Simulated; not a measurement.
# 1T-TiSe2 monolayer in a perpendicular field, part 2 of 2

What dipole does a perpendicular field induce in the 1T-TiSe2 monolayer? A positive field points along +c.

Plane-wave DFT, PBE-D3(BJ), built-in PAW (the session's first sound run).

So far. Step 7 (Atoms held, field -0.3 V/Å): The dipole is -0.0933 e·Å. Step 8 (Response, atoms held): The induced dipole is that of a conductor 5.36 Å thick.

**9. With spin-orbit coupling, k-mesh 12×12×1**

This step: plane-wave DFT, PBE, fully relativistic PAW with spin-orbit coupling.

Heavy atoms split their bands by spin-orbit coupling, so this run uses fully relativistic files and two-component states.

Input file input.yaml:

```yaml
crystal:
  lattice:
    - [3.480870149, 0.0, 0.0]
    - [-1.7404350745, 3.0145219763, 0.0]
    - [0.0, 0.0, 21.1328157208]
  atoms:
    - { symbol: Se, position: [0.6666666667, 0.3333333333, 0.4258779388] }
    - { symbol: Ti, position: [0.0, 0.0, 0.5] }
    - { symbol: Se, position: [0.3333333333, 0.6666666667, 0.5741220612] }
kpoints:
  mp_grid: { grid: [12, 12, 1] }
  band_path:
    path: [[0, 0, 0], [0.5, 0, 0], [0.33333333, 0.33333333, 0], [0, 0, 0]]
    npoints: 16
hamiltonian:
  xc: pbe
  pseudopotentials: { kind: paw_fr }
magnetization:
  noncollinear: true
  spin_orbit: true
scf:
  occupations: { method: fermi_dirac, width: 0.02585 }
  convergence: { dr2_threshold: 1.0e-09 }
efield:
  axis: 3
  dipole_correction: true
  ramp_position: 0.97
  ramp_width: 0.06
  amplitude: 0
output:
  write_potential: true
  write_density: true
  volumetric_format: npy
```

Run with:

```console
> dft run input.yaml --threads 4 --pin off --max-ram 6144MiB --backend cpu --events-out ev --progress --plain --runs-dir out
```

It took 37 s on 4 threads of Arm Neoverse V2, shared host; peak memory 1.4 GiB; 2.4 min of CPU time.

This step gave:

* energy at zero smearing: -13441.5772 eV
* work function, upper face: 5.274 eV
* dipole along the normal: -1.88e-5 e·Å

The electronic bands at the labelled points (eV, zero at the Fermi level):

```csv
point,band 41,band 42,band 43,band 44,band 45,band 46,band 47,band 48
Γ,0.46,0.46,0.53,0.53,0.53,0.53,0.78,0.78
halfway,-1.16,-1.16,-0.76,-0.76,0.29,0.29,1.54,1.54
M,-1.95,-1.95,-0.95,-0.95,-0.07,-0.07,1.49,1.49
halfway,-2.27,-2.27,-1.98,-1.98,0.73,0.73,1.55,1.55
K,-2.32,-2.32,-2.30,-2.30,1.29,1.29,1.49,1.49
halfway,-1.81,-1.81,-1.07,-1.07,0.73,0.73,1.26,1.26
Γ,0.46,0.46,0.53,0.53,0.53,0.53,0.78,0.78
```

The work function of the upper face is 5.27 eV.

**10. With spin-orbit coupling, k-mesh 12×12×1, field 0.3 V/Å**

The same in a field along the normal.

Changes to input.yaml since step 9:

```diff
@@ -11,5 +11,3 @@
   mp_grid: { grid: [12, 12, 1] }
-  band_path:
-    path: [[0, 0, 0], [0.5, 0, 0], [0.33333333, 0.33333333, 0], [0, 0, 0]]
-    npoints: 16
+  band_path: { path: [[0, 0, 0], [0.12, 0, 0]], npoints: 24 }
 hamiltonian:
@@ -28,3 +26,3 @@
   ramp_width: 0.06
-  amplitude: 0
+  amplitude: 0.3
 output:
```

The job ended after 31 s (4 threads; peak memory 1.4 GiB).

This step gave:

```yaml
energy_at_zero_smearing: -13441.5912 eV
dipole_along_the_normal: 0.09329 e·Å
```

The dipole is 0.0933 e·Å.

**11. The same run with other settings: efield.ramp_width = 0.04**

This step: plane-wave DFT, PBE-D3(BJ), built-in PAW.

A run with a changed input: it repeats the earlier run at 0.1 V/Å with efield.ramp_width from 0.06 to 0.04.

input.yaml, the sections that differ from step 10:

```yaml
kpoints:
  mp_grid: { grid: [18, 18, 1] }
  band_path:
    path: [[0, 0, 0], [0.5, 0, 0], [0.33333333, 0.33333333, 0], [0, 0, 0]]
    npoints: 16
hamiltonian:
  xc: pbe
  dispersion: d3bj
scf:
  occupations: { method: fermi_dirac, width: 0.02585 }
  convergence: { dr2_threshold: 1.0e-10 }
efield:
  axis: 3
  dipole_correction: true
  ramp_position: 0.97
  ramp_width: 0.04
  amplitude: 0.1
# crystal, output: as in step 10
# magnetization: removed
```

Wall time 7.8 s (4 threads); peak memory 0.59 GiB; 30 s of CPU time.

Numbers from this step:

| Quantity | Value |
| --- | --- |
| energy at zero smearing | -13442.0963 eV |
| dipole along the normal | 0.03109 e·Å |

Electronic bands along the path, in eV, zero at the Fermi level:

```csv
point,band 19,band 20,band 21,band 22,band 23,band 24,band 25,band 26
Γ,-2.09,-1.56,0.52,0.52,0.60,0.60,0.77,3.58
halfway,-2.77,-2.04,-1.15,-0.80,0.27,1.53,1.57,2.64
M,-2.76,-2.28,-1.95,-0.98,-0.09,1.47,1.88,3.45
halfway,-2.79,-2.59,-2.25,-2.03,0.71,1.53,1.73,2.82
K,-4.01,-2.77,-2.34,-2.32,1.27,1.49,1.49,2.99
halfway,-3.06,-2.08,-1.82,-1.09,0.71,1.25,1.75,2.62
Γ,-2.09,-1.56,0.52,0.52,0.60,0.60,0.77,3.58
```

```csv
quantity,this run,earlier run,difference
dipole along the normal (e·Å),0.03109,0.03109,-2.2e-6
```

The dipole moves by under 0.5 % or 5e-5 e·Å.

Of the bands kept, 3 cross the Fermi level on this path.

**12. Varying the input: efield.amplitude = -0.05 and efield.ramp_width = 0.04**

Another changed input: it repeats the earlier run at 0.1 V/Å with efield.amplitude from 0.1 to -0.05 and efield.ramp_width from 0.06 to 0.04.

Changes to input.yaml since step 11:

```diff
@@ -25,3 +25,3 @@
   ramp_width: 0.04
-  amplitude: 0.1
+  amplitude: -0.05
 output:
```

It took 7.8 s on 4 threads; peak memory 0.6 GiB; 30 s of CPU time.

This step gave:

```yaml
energy_at_zero_smearing: -13442.0951 eV
dipole_along_the_normal: -0.01555 e·Å
```

The electronic bands at the labelled points (eV, zero at the Fermi level):

```csv
point,band 19,band 20,band 21,band 22,band 23,band 24,band 25,band 26
Γ,-2.09,-1.56,0.52,0.52,0.60,0.60,0.77,3.58
halfway,-2.77,-2.04,-1.15,-0.80,0.27,1.53,1.57,2.64
M,-2.76,-2.28,-1.95,-0.98,-0.09,1.47,1.88,3.45
halfway,-2.79,-2.59,-2.25,-2.03,0.71,1.53,1.73,2.82
K,-4.02,-2.77,-2.34,-2.33,1.27,1.49,1.49,2.99
halfway,-3.06,-2.08,-1.82,-1.09,0.71,1.25,1.75,2.62
Γ,-2.09,-1.56,0.52,0.52,0.60,0.60,0.77,3.58
```

```csv
quantity,this run,earlier run,difference
dipole along the normal (e·Å),-0.01555,0.03109,-0.047
```

The applied field differs, and the slope found earlier predicts a dipole of -0.0156 e·Å; this run gives -0.0155 e·Å, in line with it.

**13. Summary of results**

```json
{
 "gap without field": "none",
 "work function, upper face": "5.26 eV",
 "equivalent conductor thickness, atoms held": "5.36 Å"
}
```

What this shows: The induced dipole equals that of a perfect conductor 5.36 Å thick, while the outer atoms lie 3.13 Å apart. There is no gap over 0.03 eV, with or without the field. The main runs have no spin polarisation; a magnetic state could lie lower and would change these results. The field series itself is without spin-orbit coupling.

[Logs are printed without paths, hosts, clocks, repeated set-up lines and the standing remarks that a program may print on its own settings, such as how far it seeks lower states.]

[Hosts, paths, dates, database ids (printed as entryN), source tags and the programs' standing remarks are cut or masked in the printed files.]

[Maps of the electrostatic potential energy from the program leave out the sawtooth potential of an applied field or a dipole correction, so their vacuum need not be flat; planar profiles and work functions include it.]
